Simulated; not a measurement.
Rows from a G0W0 calculation on AlGaP2 (zincblende [001] superlattice) (G0W0 on LDA, plane waves, PAW; 4×4×2 mesh, 239 empty bands, screening to 48 eV), in eV. Spin-orbit coupling is left out.

```tsv
row	k	band	start	Σx	Σc at the solution	Vxc
A	Γ	v3	6.160	-16.451	1.496	-15.062
B	Γ	c1	7.427	-5.650	-3.609	-9.790
C	Γ	c2	7.724	-6.796	-3.619	-11.041
D	Γ	c4	8.117	-6.888	-3.698	-11.286
E	Γ	c3	7.827	-7.211	-3.598	-11.438
F	Γ	v1	6.184	-16.897	1.747	-15.222
```

Give the quasiparticle energies and the shift of each level.

The quasiparticle equation reads E = start + Σx + Σc(E) − Vxc.

```tsv
row	E (eV)	shift (eV)
A	6.266	+0.107
B	7.957	+0.530
C	8.351	+0.627
D	8.816	+0.699
E	8.456	+0.629
F	6.256	+0.072
```

The gap over the computed points goes from 1.24 eV to 1.69 eV.

Limits: not at the basis limit; no spin-orbit coupling; coarse k mesh.

Measured cost: 27 s on 1 × NVIDIA H100 80GB HBM3 (shared by up to 6 runs) with 3 threads of AMD EPYC 7R13 (Zen 3), shared host (G0W0, LDA, AlGaP2, 16 atoms, k-mesh 4×4×2, cutoff 420 eV, 239 empty bands, screening cutoff 48 eV, contour deformation).

[Paths, hosts, dates, memory and timing lines, banners, echoed tables and standing remarks are left out of the program output.]

[Logs are printed without paths, hosts, clocks, repeated set-up lines and the standing remarks that a program may print on its own settings, such as how far it seeks lower states.]

[Runs of the session that timed out or met a known fault of the program may be left out.]

[Cells called generated may have been cut or substituted from an entry of the Crystallography Open Database or the Materials Project.]

[Hosts, paths, dates, database ids (printed as entryN), source tags and the programs' standing remarks are cut or masked in the printed files.]
